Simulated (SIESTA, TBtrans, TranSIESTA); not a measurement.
# Transport through Ga chain with two Cl atoms in line (relaxed at zero bias, lead layers held), part 5 of 5

Wanted: T(E) and the current-voltage curve of Ga chain with two Cl atoms in line (relaxed at zero bias, lead layers held). The current runs along the third cell vector; the first and last atoms are layers of the leads.

SIESTA 5.4.2, TranSIESTA 5.4.2 and TBtrans 5.4.2; PBE, numerical atomic orbitals (DZP), PseudoDojo norm-conserving files converted to PSML; Green functions with half-infinite leads (the session's first sound run).

So far, transmission at the Fermi level: step 5 (T(E) at 0 V) 0.149; step 7 (bias 0.25 V) 0.152; step 9 (bias 0.5 V) 0.125; step 11 (bias 0.75 V) 0.125; step 12 (bias 1 V) 0.126.

### Step 13. Transmission and current under bias, bias 1.25 V

Level of this step: PBE, numerical atomic orbitals (DZP), PseudoDojo norm-conserving files converted to PSML; open system by non-equilibrium Green functions (TBtrans).

The self-consistent run for this step, of the same form as before, is left out; it ended after 12 cycles with 0.10 electron out of balance.

The input, TBT.fdf:

```
TS.Voltage 1.25 eV
%block TBT.k
  1 0 0 0.0
  0 1 0 0.0
  0 0 1 0.0
%endblock TBT.k
%block TBT.Contour.line
  from -2.0125 eV to 2.0125 eV
  delta 0.025 eV
  method mid-rule
%endblock TBT.Contour.line
TBT.T.Bulk true
TBT.DOS.Gf true
TBT.T.Eig 3
TBT.Elecs.Eta 0.0001 eV
TBT.DOS.A true
TBT.Current.Orb true
%include DEV.fdf
```

Started as:

```sh
$ OMP_NUM_THREADS=1 mpirun -n 2 tbtrans TBT.fdf > main.tbt1.25.out
```

The log of the run:

```text
[set-up: chosen lines alone; mixer, timer, moment and ruler lines and repeats of a warning are left out throughout]
                           *  WELCOME TO TBtrans  *
reinit: Reading from file TBT.fdf
reinit: System Label: DEV
tbt: Number of transport k-points = 1
tbt: Electronic temperature (reference)             =  300.0000 K
tbt: Voltage                                        =    1.2500 Volts
tbt:           >> Electrodes <<
tbt: >> Left
tbt:   Chemical shift                               =    0.625000 eV
tbt:   Electronic temperature                       =  300.000000 K
[...]
Overlap          :  S(52,124)|@R=2 =   0.00
 Right principal cell is extending out with 64 elements:
    Atom 1 connects with atom 3
    Orbital 16 connects with orbital 52
    Hamiltonian value: |H(16,214)|@R=-2 =  0.653E-10 eV
    Overlap          :  S(16,214)|@R=-2 =   0.00
Region (6): [A]-device
  [ 4 -- 9 ]
  [ 1 -- 3 ]
  [ 4 -- 6 ]
  [ 10 -- 12 ]
  [ 7 -- 9 ]
Region (2): [TRI] device region
tbt: [memory] sum of electrode and sparse: 998.047 kB
tbt: Estimated file size of DEV.TBT.nc: 4.597 MB
[...]
Currents (ensure entire Fermi function window):
Left -> Right, V [V] / I [A]:  1.25000     V / 0.662667E-05 A
Left -> Right, V [V] / P [W]:  1.25000     V / -.344359E-05 W
```

Run time: 2.2 s. Hardware: 2 MPI ranks of Arm Neoverse V2, shared host; peak memory 0.19 GiB.

One spin; bias 1.25 V; set to 0 where a lead has no channel. Table of transmission by energy, zero at the mean Fermi level:

| energy (eV) | transmission |
| --- | --- |
| -2.000 | 0.0522 |
| -1.900 | 0.0610 |
| -1.800 | 0.0616 |
| -1.700 | 0.0617 |
| -1.600 | 0.0620 |
| -1.500 | 0.0625 |
| -1.400 | 0.0634 |
| -1.300 | 0.0646 |
| -1.200 | 0.0660 |
| -1.100 | 0.0677 |
| -1.000 | 0.0690 |
| -0.975 | 0.0691 |
| -0.900 | 0.0653 |
| -0.800 | 0 |
| -0.700 | 0.0795 |
| -0.600 | 0.0860 |
| -0.500 | 0.0913 |
| -0.400 | 0.0971 |
| -0.300 | 0.103 |
| -0.200 | 0.110 |
| -0.100 | 0.118 |
| 0.000 | 0.127 |
| 0.100 | 0.136 |
| 0.200 | 0.145 |
| 0.300 | 0.156 |
| 0.400 | 0.224 |
| 0.500 | 0.206 |
| 0.600 | 0.212 |
| 0.700 | 0.221 |
| 0.800 | 0.231 |
| 0.900 | 0.240 |
| 1.000 | 0.249 |
| 1.100 | 0.257 |
| 1.200 | 0.264 |
| 1.300 | 0.270 |
| 1.400 | 0.274 |
| 1.500 | 0.276 |
| 1.575 | 0.276 |
| 1.600 | 0.276 |
| 1.700 | 0.275 |
| 1.800 | 0.271 |
| 1.900 | 0.266 |
| 2.000 | 0.260 |

The current is 13.3 μA for both spins, so I/V is 0.137 G0. TBtrans prints one spin, half of that.

### Step 14. Transmission and current under bias, bias 1.5 V

The self-consistent run for this step, of the same form as before, is left out; it ended after 13 cycles with 0.10 electron out of balance.

TBT.fdf, as its differences from that of step 13:

```diff
@@ -1,2 +1,2 @@
-TS.Voltage 1.25 eV
+TS.Voltage 1.5 eV
 %block TBT.k
```

Started as:

```sh
$ OMP_NUM_THREADS=1 mpirun -n 2 tbtrans TBT.fdf > main.tbt1.5.out
```

The log of the run:

```text
[set-up: chosen lines alone; mixer, timer, moment and ruler lines and repeats of a warning are left out throughout]
                           *  WELCOME TO TBtrans  *
reinit: Reading from file TBT.fdf
reinit: System Label: DEV
tbt: Number of transport k-points = 1
tbt: Electronic temperature (reference)             =  300.0000 K
tbt: Voltage                                        =    1.5000 Volts
tbt:           >> Electrodes <<
tbt: >> Left
tbt:   Chemical shift                               =    0.750000 eV
tbt:   Electronic temperature                       =  300.000000 K
[...]
Overlap          :  S(52,124)|@R=2 =   0.00
 Right principal cell is extending out with 64 elements:
    Atom 1 connects with atom 3
    Orbital 16 connects with orbital 52
    Hamiltonian value: |H(16,214)|@R=-2 =  0.653E-10 eV
    Overlap          :  S(16,214)|@R=-2 =   0.00
Region (6): [A]-device
  [ 4 -- 9 ]
  [ 1 -- 3 ]
  [ 4 -- 6 ]
  [ 10 -- 12 ]
  [ 7 -- 9 ]
Region (2): [TRI] device region
tbt: [memory] sum of electrode and sparse: 998.047 kB
tbt: Estimated file size of DEV.TBT.nc: 4.597 MB
[...]
Currents (ensure entire Fermi function window):
Left -> Right, V [V] / I [A]:  1.50000     V / 0.770696E-05 A
Left -> Right, V [V] / P [W]:  1.50000     V / -.451167E-05 W
```

Run time: 2.2 s. Hardware: 2 MPI ranks; peak memory 0.2 GiB.

One spin; bias 1.5 V; set to 0 where a lead has no channel. Transmission against energy, zero at the mean Fermi level:

| energy (eV) | transmission |
| --- | --- |
| -2.000 | 0.0643 |
| -1.900 | 0.0642 |
| -1.800 | 0.0638 |
| -1.700 | 0.0637 |
| -1.600 | 0.0639 |
| -1.500 | 0.0644 |
| -1.400 | 0.0653 |
| -1.300 | 0.0665 |
| -1.200 | 0.0680 |
| -1.100 | 0.0699 |
| -1.000 | 0.0720 |
| -0.900 | 0.0739 |
| -0.850 | 0.0744 |
| -0.800 | 0.0732 |
| -0.700 | 0 |
| -0.600 | 0.0836 |
| -0.500 | 0.0927 |
| -0.400 | 0.0988 |
| -0.300 | 0.105 |
| -0.200 | 0.112 |
| -0.100 | 0.119 |
| 0.000 | 0.127 |
| 0.100 | 0.136 |
| 0.200 | 0.145 |
| 0.300 | 0.155 |
| 0.400 | 0.165 |
| 0.500 | 0.175 |
| 0.600 | 0.217 |
| 0.700 | 0.219 |
| 0.800 | 0.226 |
| 0.900 | 0.233 |
| 1.000 | 0.240 |
| 1.100 | 0.246 |
| 1.200 | 0.252 |
| 1.300 | 0.256 |
| 1.400 | 0.259 |
| 1.500 | 0.261 |
| 1.575 | 0.261 |
| 1.600 | 0.261 |
| 1.700 | 0.260 |
| 1.800 | 0.258 |
| 1.900 | 0.254 |
| 2.000 | 0.248 |

The current is 15.4 μA for both spins, so I/V is 0.133 G0. TBtrans prints one spin, half of that.

### Step 15. Comparing the runs

Results by setting:

| bias (V) | current (A, both spins) |
| --- | --- |
| 0.25 | 2.95e-6 |
| 0.5 | 5.41e-6 |
| 0.75 | 7.94e-6 |
| 1 | 1.06e-5 |
| 1.25 | 1.33e-5 |
| 1.5 | 1.54e-5 |

The runs together. Table of transmission by energy, zero at the mean Fermi level:

| energy (eV) | 0.25 | 0.5 | 0.75 | 1 | 1.25 | 1.5 |
| --- | --- | --- | --- | --- | --- | --- |
| -2.000 | 0.0598 | 0.0602 | 0.0606 | 0.0515 | 0.0522 | 0.0643 |
| -1.800 | 0.0578 | 0.0561 | 0 | 0.0584 | 0.0616 | 0.0638 |
| -1.600 | 0 | 0.0537 | 0.0586 | 0.0603 | 0.0620 | 0.0639 |
| -1.450 | 0.0543 | 0.0585 | 0.0600 | 0.0614 | 0.0629 | 0.0648 |
| -1.400 | 0.0526 | 0.0589 | 0.0605 | 0.0618 | 0.0634 | 0.0653 |
| -1.250 | 0.0526 | 0.0489 | 0.0615 | 0.0635 | 0.0653 | 0.0672 |
| -1.200 | 0.0603 | 0 | 0.0611 | 0.0642 | 0.0660 | 0.0680 |
| -1.125 | 0.0636 | 0.0556 | 0.0511 | 0.0648 | 0.0673 | 0.0694 |
| -1.000 | 0.0673 | 0.0673 | 0.0593 | 0.0540 | 0.0690 | 0.0720 |
| -0.800 | 0.0738 | 0.0743 | 0.0750 | 0.0750 | 0 | 0.0732 |
| -0.600 | 0.0823 | 0.0828 | 0.0837 | 0.0848 | 0.0860 | 0.0836 |
| -0.400 | 0.0933 | 0.0938 | 0.0946 | 0.0957 | 0.0971 | 0.0988 |
| -0.200 | 0.107 | 0.108 | 0.108 | 0.109 | 0.110 | 0.112 |
| 0.000 | 0.152 | 0.125 | 0.125 | 0.126 | 0.127 | 0.127 |
| 0.200 | 0.164 | 0.167 | 0.178 | 0.146 | 0.145 | 0.145 |
| 0.400 | 0.187 | 0.188 | 0.189 | 0.194 | 0.224 | 0.165 |
| 0.600 | 0.215 | 0.214 | 0.213 | 0.212 | 0.212 | 0.217 |
| 0.800 | 0.244 | 0.243 | 0.239 | 0.235 | 0.231 | 0.226 |
| 1.000 | 0.273 | 0.270 | 0.264 | 0.257 | 0.249 | 0.240 |
| 1.200 | 0.296 | 0.292 | 0.285 | 0.275 | 0.264 | 0.252 |
| 1.400 | 0.311 | 0.306 | 0.297 | 0.286 | 0.274 | 0.259 |
| 1.575 | 0.315 | 0.309 | 0.301 | 0.290 | 0.276 | 0.261 |
| 1.600 | 0.315 | 0.309 | 0.301 | 0.289 | 0.276 | 0.261 |
| 1.800 | 0.307 | 0.302 | 0.294 | 0.284 | 0.271 | 0.258 |
| 2.000 | 0.289 | 0.285 | 0.278 | 0.270 | 0.260 | 0.248 |

### Step 16. The I-V curve

This step: PBE, numerical atomic orbitals (DZP), PseudoDojo norm-conserving files converted to PSML; open system by non-equilibrium Green functions (SIESTA post-processed).

The currents of all voltages are gathered, beside the estimate that a fixed zero-bias T(E) would give.

Table of current through one cell, both spins by bias:

| bias (V) | self-consistent (μA) | from the zero-bias transmission (μA) |
| --- | --- | --- |
| 0.000 | 0 | 0 |
| 0.250 | 2.95 | 2.94 |
| 0.500 | 5.41 | 6.10 |
| 0.750 | 7.94 | 8.86 |
| 1.000 | 10.6 | 11.6 |
| 1.250 | 13.3 | 14.5 |
| 1.500 | 15.4 | 17.4 |

### Step 17. The open system under bias

This step: PBE, numerical atomic orbitals (DZP), PseudoDojo norm-conserving files converted to PSML; open system by non-equilibrium Green functions (TranSIESTA 5.4.2).

This case is set to 5 V without a zero-bias run before it.

The input, DEV.fdf:

```
SystemLabel DEV
NumberOfAtoms 12
NumberOfSpecies 2
%block ChemicalSpeciesLabel
  1 31 Ga
  2 17 Cl
%endblock ChemicalSpeciesLabel
LatticeConstant 1.0 Ang
%block LatticeVectors
  9.000000 0.000000 0.000000
  0.000000 9.000000 0.000000
  0.000000 0.000000 29.137000
%endblock LatticeVectors
AtomicCoordinatesFormat Ang
%block AtomicCoordinatesAndAtomicSpecies
  4.500000 4.500000 1.275000 1
  4.500000 4.500000 3.825000 1
  4.500000 4.500000 6.375000 1
  4.500000 4.500000 8.686779 1
  4.500000 4.500000 11.036474 1
  4.500000 4.500000 13.172772 2
  4.500000 4.500000 15.964183 2
  4.500000 4.500000 18.100486 1
  4.500000 4.500000 20.450202 1
  4.500000 4.500000 22.762000 1
  4.500000 4.500000 25.312000 1
  4.500000 4.500000 27.862000 1
%endblock AtomicCoordinatesAndAtomicSpecies
XC.Functional GGA
XC.Authors PBE
PAO.BasisSize DZP
PAO.EnergyShift 0.01 Ry
PAO.SplitNorm 0.15
Mesh.Cutoff 250 Ry
ElectronicTemperature 300 K
Spin non-polarized
MaxSCFIterations 75
SCF.MustConverge true
SCF.DM.Tolerance 0.002
SCF.H.Tolerance 0.03 eV
TS.SCF.DM.Tolerance 0.0001
TS.SCF.H.Tolerance 3.675e-04 Ry
SCF.Mixer.Method Pulay
SCF.Mixer.Weight 0.1
SCF.Mixer.History 4
WriteMullikenPop 1
%block kgrid.MonkhorstPack
  1 0 0 0.0
  0 1 0 0.0
  0 0 6 0.0
%endblock kgrid.MonkhorstPack
%block TS.Elecs
  Left
  Right
%endblock TS.Elecs
%block TS.Elec.Left
  HS ELEC.TSHS
  DM-init bulk
  chemical-potential Left
  semi-inf-direction -A3
  electrode-position 1
  bulk true
  Eta 0.0001 eV
  Out-of-core true
  tbt.Out-of-core false
%endblock TS.Elec.Left
%block TS.Elec.Right
  HS ELEC.TSHS
  DM-init bulk
  chemical-potential Right
  semi-inf-direction +A3
  electrode-position end -1
  bulk true
  Eta 0.0001 eV
  Out-of-core true
  tbt.Out-of-core false
%endblock TS.Elec.Right
%block TS.ChemPots
  Left
  Right
%endblock TS.ChemPots
%block TS.ChemPot.Left
  mu V/2
  contour.eq
    begin
      C-Left
      T-Left
    end
%endblock TS.ChemPot.Left
%block TS.Contour.C-Left
  part circle
  from -40.0 eV + V/2 to -10 kT + V/2
  points 25
  method g-legendre
%endblock TS.Contour.C-Left
%block TS.Contour.T-Left
  part tail
  from prev to inf
  points 10
  method g-fermi
%endblock TS.Contour.T-Left
%block TS.ChemPot.Right
  mu -V/2
  contour.eq
    begin
      C-Right
      T-Right
    end
%endblock TS.ChemPot.Right
%block TS.Contour.C-Right
  part circle
  from -40.0 eV - V/2 to -10 kT - V/2
  points 25
  method g-legendre
%endblock TS.Contour.C-Right
%block TS.Contour.T-Right
  part tail
  from prev to inf
  points 10
  method g-fermi
%endblock TS.Contour.T-Right
TS.Elecs.Neglect.Principal true
TS.Contours.Eq.Pole 2.5 eV
%block TS.Contours.nEq
  neq
%endblock TS.Contours.nEq
%block TS.Contour.nEq.neq
  part line
  from -|V|/2 - 5 kT to |V|/2 + 5 kT
  delta 0.02 eV
  method mid-rule
%endblock TS.Contour.nEq.neq
SaveElectrostaticPotential true
DM.UseSaveDM true
SolutionMethod transiesta
TS.Voltage 5.0 eV
TS.SCF.dQ.Converge false
TS.Contours.nEq.Eta 0.005 eV
```

Started as:

```sh
$ OMP_NUM_THREADS=1 mpirun -n 2 siesta DEV.fdf > main.v0.scf5.out
```

The log of the run:

```text
[citations, the echo of the input, basis dumps, timers and the abort block are left out]
Parallelisations: MPI
NetCDF support
NetCDF-4 support
Lua support
DFT-D3 support

Runtime information:

                           ***********************
                           *  WELCOME TO SIESTA  *
                           ***********************

 NOTE: Siesta V5 introduces some new defaults for basis-set generation
 NOTE: which might lead to slightly different numerical results.
 NOTE: Please see the manual for full details and compatibility measures.

reinit: Reading from file DEV.fdf

reinit: -----------------------------------------------------------------------
reinit: System Name:
reinit: -----------------------------------------------------------------------
reinit: System Label: DEV
reinit: -----------------------------------------------------------------------

initatom: Reading input for the pseudopotentials and atomic orbitals ----------
Species number:   1 Atomic number:   31 Label: Ga
Species number:   2 Atomic number:   17 Label: Cl

Ground state valence configuration (from tables):   4s02  4p01  4d00  4f00
Ground state valence configuration (from tables):   3s02  3p05  3d00  4f00

---- Processing specs for species: Ga
Reading pseudopotential information in PSML from:
  Ga.psml
PSML file version: 1.1
Using libxc ids:  101 130
GGA--PBE XC_GGA_X_PBE--XC_GGA_C_PBE pb
Semicore shell(s) with 10 electrons included in the valence for Ga

---- Processing specs for species: Cl
Reading pseudopotential information in PSML from:
  Cl.psml
PSML file version: 1.1
Using libxc ids:  101 130
GGA--PBE XC_GGA_X_PBE--XC_GGA_C_PBE pb

---- Pseudopotential check for Ga

Pseudized shells:
4s( 2.00) rc: 1.65
4p( 1.00) rc: 1.75
3d(10.00) rc: 1.90
Valence configuration for ps generation: 3d:4s:4p: Total charge:  13.000000
Semicore shell(s): 3d
Fallback to non-perturbative polarization scheme for Ga
Please see the manual if this is not desired in principle

---- Pseudopotential check for Cl

[...]
Saving surface Green functions in: DEV.TSGFLeft
 Estimated file size: 16.336 MB
 Lopez Sancho, Lopez Sancho & Rubio recursive surface self-energy calculation...
 Lopez Sancho, Lopez Sancho & Rubio: Mean/std iterations:    15.0438 /     6.1505
 Lopez Sancho, Lopez Sancho & Rubio: Min/Max iterations :          5 /         19
Done creating 'DEV.TSGFLeft'.
 Right principal cell is extending out with 64 elements:
    Atom 1 connects with atom 3
    Orbital 16 connects with orbital 52
    Hamiltonian value: |H(16,214)|@R=-2 =  0.653E-10 eV
    Overlap          :  S(16,214)|@R=-2 =   0.00

Calculating surface Green functions for: Right
 Saving surface Green functions in: DEV.TSGFRight
 Estimated file size: 16.336 MB
 Lopez Sancho, Lopez Sancho & Rubio recursive surface self-energy calculation...
 Lopez Sancho, Lopez Sancho & Rubio: Mean/std iterations:    15.6795 /     6.4446
 Lopez Sancho, Lopez Sancho & Rubio: Min/Max iterations :          5 /         20
Done creating 'DEV.TSGFRight'.

                     ====================================
                        Single-point calculation
                     ====================================

superc: Internal auxiliary supercell:     1 x     1 x     3  =       3
superc: Number of atoms, orbitals, and projectors:     36    618    648

outcell: Unit cell vectors (Ang):
        9.000000    0.000000    0.000000
        0.000000    9.000000    0.000000
        0.000000    0.000000   29.137000

outcell: Cell vector modules (Ang)   :    9.000000    9.000000   29.137000
outcell: Cell angles (23,13,12) (deg):     90.0000     90.0000     90.0000
outcell: Cell volume (Ang**3)        :   2360.0970
refcount: 1>
new_DM -- step:     1
Initializing Density Matrix...

Attempting to read DM, EDM from TSDE file... Failed...
Attempting to read DM from file... Failed...
DM filled with atomic data:
ts: You have to calculate the 0 V and re-use the TSDE from that calculation.
Stopping Program from Node:    1
refcount: 1>

ts: You have to calculate the 0 V and re-use the TSDE from that calculation.
Stopping Program from Node:    1
transiesta: Initialization run using siesta

ts: We highly recommend you to perform 0-bias calculations before *any* bias calculations

ts: You have to calculate the 0 V and re-use the TSDE from that calculation.
ts: You have to calculate the 0 V and re-use the TSDE from that calculation.
Stopping Program from Node:    0
Stopping Program from Node:    0
```

The job ended after 3.7 s (2 MPI ranks; peak memory 0.2 GiB).

The program refused the input before any cycle.

The fault put into the input: a first voltage of several volts (bias = [5.0]).

The program wants the density file of a run at 0 V, and none was at hand; from there the bias is raised in steps of some tenths of a volt.

### Step 18. Outcome

```
conductance, first run                                                               : 0.149 G₀
largest force component left on a free atom in the relaxation shown, at its settings : 0.0232 eV/Å
current at 1.5 V, first run                                                          : 15.4 μA
```

What this shows: The junction conducts 0.149 G0 at zero bias and carries 15.4 μA at 1.5 V. The junction passes 5.0 % of what the lead's channels allow. At 1.5 V the self-consistent current is 0.88 times what the zero-bias transmission gives. The open region's charge is off by over 0.1 electron in 2 of the runs shown, so levels there can be shifted. The leads are evenly spaced chains of single atoms, an idealisation: real ones can dimerise or buckle, and some carry moments. Of the session's 19 records, 4 are not shown: repeated electrode runs and relaxations, cycles of the same form as earlier ones, some side tests of settings, or summaries that rest on unsound runs.

[Logs are printed without paths, hosts, clocks, repeated set-up lines and the standing remarks that a program may print on its own settings, such as how far it seeks lower states.]

[Hosts, paths, dates, database ids (printed as entryN), source tags and the programs' standing remarks are cut or masked in the printed files.]

[The hand estimate by Mott's formula is printed only where it lies within 25 % of the full integral.]
